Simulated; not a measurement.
# A BeTe/ZnS heterostructure: alignment and tunnelling, part 5 of 5

Is the second crystal in BeTe/ZnS a barrier for electrons, for holes, or both? The lead is BeTe zinc blende(001) and the layer set into it ZnS zinc blende(001), on a common net of side 3.854 Å (-3.7 % and +0.0 % against typed lattice constants near PBE's). Layer spacings come from each crystal relaxed along the normal on that net, and the joins take bond lengths estimated from both crystals. The first steps treat the bulk crystals alone. LDA has lattice constants of its own, so the true strain differs.

LDA DFT, plane waves, PAW files (the session's first sound run).

So far. Step 13 (Relaxing the interfaces): The largest force component on a free atom ends at 0.013 eV/Å. Step 14 (T(E) with relaxed joins, stack BeTe 14 / ZnS 8, barrier …): At the listed wavevectors the lead's channels close after -0.06 eV and open again at +1.56 eV (grid energies). At +1.76 eV, 0.2 eV over the upper of these grid energies, the mean transmission is 0.16, and at -0.26 eV it is 0.0034. In the worse lead the potential repeats within 1.2 meV, which the program lets pass.

## (15) Band offsets on the relaxed joins

This step: Band offsets by the line-up of averaged potentials, LDA DFT, plane waves, PAW files.

The spacings at the joins set the interface dipole, so the alignment is repeated on the relaxed stack.

align.yaml

```yaml
offset:
  left: { bulk: { run: BeTe.run }, window: [6.54, 12.175], period: 2.8175 }
  right: { bulk: { run: ZnS.run }, window: [22.732, 25.978], period: 2.5521 }
  interface: { run: relaxed.run, axis: 3 }
```

Launch:

```bash
$ dft align-bands align.yaml -- --threads 4 --pin off
```

Output:

```text
valence offset -1.014 eV, conduction offset -0.715 eV (right less left)
[...]
line-up -2.3238 eV
```

The job ended after 0.06 s (4 threads of Arm Neoverse V2, shared host).

This step gave:

```
valence-band offset                            : -1.014 eV
conduction-band offset                         : -0.7151 eV
line-up of the mean potentials                 : -2.324 eV
climb of the potential across the left window  : 5.86e-4 eV
climb of the potential across the right window : -0.002075 eV
```

The valence offset is -1.01 eV. Inside the windows the averaged potential varies by 0.0083 eV at most, within the program's limit of 0.03 eV. By hand: the valence edge lies +1.421 eV from the mean potential in the first crystal and +2.731 eV in the second, and the means differ by -2.324 eV across the join, so the offset is (+2.731) − (+1.421) + (-2.324) = -1.014 eV.

## (16) The same cell, other settings

This step: LDA DFT, plane waves, PAW files; ballistic transmission by layer matching, the first crystal as both leads; changed: basis.ecutwfc = "40 Ry/bohr".

System of this step: BeTe (14) / ZnS (2). The cell holds 16 atoms: 7 Be, 7 Te, 1 Zn and 1 S. Cell: a = 3.854 Å, b = 3.854 Å, c = 22.206 Å, α = 90.0°, β = 90.0°, γ = 90.0°. Regions: 0: BeTe, 14 atoms (7 Be and 7 Te); 1: ZnS, 2 atoms (1 Zn and 1 S). The structure's axis is c.

This run repeats an earlier one, its twin (the barrier run, BeTe 14 / ZnS 2), with one setting changed (basis.ecutwfc; files written aside). The setting was drawn as a possible misstep, on purpose. Where the input is shown as a difference, that is against the step before, not the twin.

input.yaml

```yaml
crystal:
  lattice:
    - [3.854, 0.0, 0.0]
    - [0.0, 3.854, 0.0]
    - [0.0, 0.0, 22.2059457083]
  atoms:
    - { symbol: Be, position: [0.0, 0.0, 0.0] }
    - { symbol: Te, position: [0.5, 0.0, 0.0634407116] }
    - { symbol: Be, position: [0.5, 0.5, 0.1268814232] }
    - { symbol: Te, position: [0.0, 0.5, 0.1903221348] }
    - { symbol: Be, position: [0.0, 0.0, 0.2537628463] }
    - { symbol: Te, position: [0.5, 0.0, 0.3172035579] }
    - { symbol: Be, position: [0.5, 0.5, 0.3806442695] }
    - { symbol: Te, position: [0.0, 0.5, 0.4440849811] }
    - { symbol: Be, position: [0.0, 0.0, 0.5075256927] }
    - { symbol: Te, position: [0.5, 0.0, 0.5709664043] }
    - { symbol: Be, position: [0.5, 0.5, 0.6344071159] }
    - { symbol: Te, position: [0.0, 0.5, 0.6978478274] }
    - { symbol: Be, position: [0.0, 0.0, 0.761288539] }
    - { symbol: Te, position: [0.5, 0.0, 0.8247292506] }
    - { symbol: Zn, position: [0.5, 0.5, 0.9062631558] }
    - { symbol: S, position: [0.0, 0.5, 0.9637282564] }
kpoints:
  mp_grid: { grid: [6, 6, 1] }
scf:
  occupations: { method: fixed }
  max_iter: 120
hamiltonian:
  xc: lda
output:
  eigenvalues: true
  transmission:
    leads: [[6, 8]]
    kpoints: [[0.0, 0.0], [0.5, 0.5]]
    e_range: [-1.5, 3.6]
    de: 0.06
  write_potential: true
  write_density: true
  volumetric_format: npy
basis:
  ecutwfc: "40 Ry/bohr"
```

Launch:

```bash
$ dft run input.yaml --threads 4 --pin off --max-ram 10240MiB --backend cpu --events-out ev --progress --plain --runs-dir out
```

Output:

```text
Error: YAML parse error: error: line 41 column 12: unknown unit factor `Ry/bohr`
  --> <input>:41:12
   |
39 |   volumetric_format: npy
40 | basis:
41 |   ecutwfc: "40 Ry/bohr"
   |            ^ unknown unit factor `Ry/bohr`
```

The job ended after 0.02 s (4 threads; peak memory 0.023 GiB).

The input was rejected at the start.

The program's message: “Error: YAML parse error: error: line 41 column 12: unknown unit factor `Ry/bohr`”

The change that led to it: basis.ecutwfc = "40 Ry/bohr".

## (17) A repeat with changed settings

This step: LDA DFT, plane waves, PAW files; ballistic transmission by layer matching, the first crystal as both leads; changed: kpoints.mp_grid.grid = [2, 2, 1], total_charge = 1.

This run repeats an earlier one, its twin (the barrier run, BeTe 14 / ZnS 2), with two settings changed (kpoints.mp_grid.grid, total_charge; files written aside). It is meant to test whether the SCF mesh is converged and what a charged cell does. Where the input is shown as a difference, that is against the step before, not the twin.

Edit input.yaml of step 16 so:

```diff
@@ -23,3 +23,3 @@
 kpoints:
-  mp_grid: { grid: [6, 6, 1] }
+  mp_grid: { grid: [2, 2, 1] }
 scf:
@@ -39,3 +39,2 @@
   volumetric_format: npy
-basis:
-  ecutwfc: "40 Ry/bohr"
+total_charge: 1
```

Output:

```text
Error: inconsistent input (scf.occupations.method, magnetization): a σ = 0 step fill (method: fixed, or a smearing width below the step floor) cannot realise an odd electron count (143) without a locked total moment — the per-k integer fill puts the same N_el/2 bands in each spin channel; set magnetization.spin_polarized: true with magnetization.spin_locking.lock_magnetization: hard and an odd magnetization.initial_magnetization (the unpaired electron then fills one channel), or use a smearing method with a finite width, such as fermi_dirac
```

Run time: 0.1 s. Hardware: 4 threads; peak memory 0.094 GiB.

The input was rejected at the start.

The program's message: “Error: inconsistent input (scf.occupations.method, magnetization): a σ = 0 step fill (method: fixed, or a smearing width below the step floor) cannot realise an odd electron count (143) without a lock …”

## (18) What came out

| Quantity | Value |
| --- | --- |
| valence-band offset (barrier less lead) | -1.17 eV |
| conduction-band offset (barrier less lead) | -0.867 eV |
| valence-band offset, relaxed joins | -1.01 eV |
| conduction-band offset, relaxed joins | -0.715 eV |

What this shows: On joins as laid the valence offset is -1.17 eV and the conduction offset -0.87 eV. The gaps are staggered (type II): the layer blocks holes and collects electrons. Relaxing the joins moves the cell's gap from 1.15 to 1.53 eV. The offsets join the lowest edges, whatever their valley, so carriers of one wavevector can meet a higher barrier. On relaxed joins the offsets are -1.01 and -0.72 eV, of the same type. A semilocal functional narrows gaps, and that error enters the offsets. The transmission is the mean over the listed wavevectors alone, without spin-orbit coupling.

[Logs are printed without paths, hosts, clocks, repeated set-up lines and the standing remarks that a program may print on its own settings, such as how far it seeks lower states.]

[Hosts, paths, dates, database ids (printed as entryN), source tags and the programs' standing remarks are cut or masked in the printed files.]
